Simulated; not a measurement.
## HfTe2 monolayer (2H): optical mode 6 A2'' against strain, fitted and tested on a withheld row

System: HfTe2 monolayer (2H), 1 Hf and 2 Te in the cell. From the study “HfTe2 monolayer (2H): modes against uniaxial strain along a, the zigzag direction, with the width clamped”.

Method: DFT LDA, scalar-relativistic, plane waves, PAW; PAW set soft_1. Settings shared by all rows: cutoff 420 eV, 12×12×1 k-mesh, Gaussian occupations, smearing width 0.02 eV. The width is clamped, so the contraction across the strain that a free sheet shows is left out. At strain (%) -3, -2 and -1 the gap on the mesh is under 0.05 eV, where mesh and smearing no longer suit, so these members are left out. These are harmonic frequencies at zero temperature: anharmonic shifts, linewidths and thermal expansion are left out. Spin-orbit coupling is left out, which can matter for the heavy elements here. The starting cell was built on a prototype and not taken from a measurement. The PAW files were made for PBE; the program adapts parts of them to the functional of the run, but their partial waves stay those of PBE, an approximation that was not tested in this session.

Optical modes are counted from below at rest and tracked from member to member by their patterns, and modes that stay within 0.3 cm⁻¹ of each other stand once; members with a gap under 0.05 eV are left out; the cell is clamped and the atoms are relaxed; all runs use 12×12×1 k points and Gaussian smearing of 0.02 eV.

The table, with one value held back:

```csv
strain (%),optical mode 6 A2'' (cm⁻¹)
0,183.04
1,?
2,179.26
3,177.18
4,175.03
5,172.83
```

Fit the rows given and predict the optical mode 6 A2'' at strain = 1 %.

**Law.** A mode that keeps its pattern shifts smoothly with strain, linearly at first; a parabola holds the slope and its change. In symbols, ω = c0 + c1 x + c2 x², x in %, with optical mode 6 A2'' in cm⁻¹.

**Fit.** Least squares on 5 rows gives c0 = 183.046, c1 = -1.8112 and c2 = -0.046929.

```csv
strain (%),computed,fit,computed − fit
0,183.04,183.046,-0.006
2,179.26,179.236,0.024
3,177.18,177.190,-0.010
4,175.03,175.050,-0.020
5,172.83,172.817,0.013
```

At zero strain the mode shifts by -1.81 cm⁻¹, or -0.989 %, for each percent of strain.

**Prediction.** At strain = 1 % the law predicts 181.188 cm⁻¹. The computed value is 181.22 cm⁻¹, 0.032 above the prediction (under 0.1 % of it). The row lies between fitted rows, so this is an interpolation. The miss is 2 times the rms residual of the fit, 0.016.

Wall times in the study that this comes from, which may hold more runs than are used here (LDA, HfTe2, 3 atoms, k-mesh 12×12×1, cutoff 420 eV), all on 4 threads of Arm Neoverse V2, shared host:

| run | runs | wall time |
| --- | --- | --- |
| cell relaxation | 2 | 30 to 38 s each |
| DFPT phonons | 6 | 2 to 2.5 min each |
| relaxation of atoms | 5 | 56 to 60 s each |

[Logs are printed without paths, hosts, clocks, repeated set-up lines and the standing remarks that a program may print on its own settings, such as how far it seeks lower states.]

[Hosts, paths, dates, database ids (printed as entryN), source tags and the programs' standing remarks are cut or masked in the printed files.]
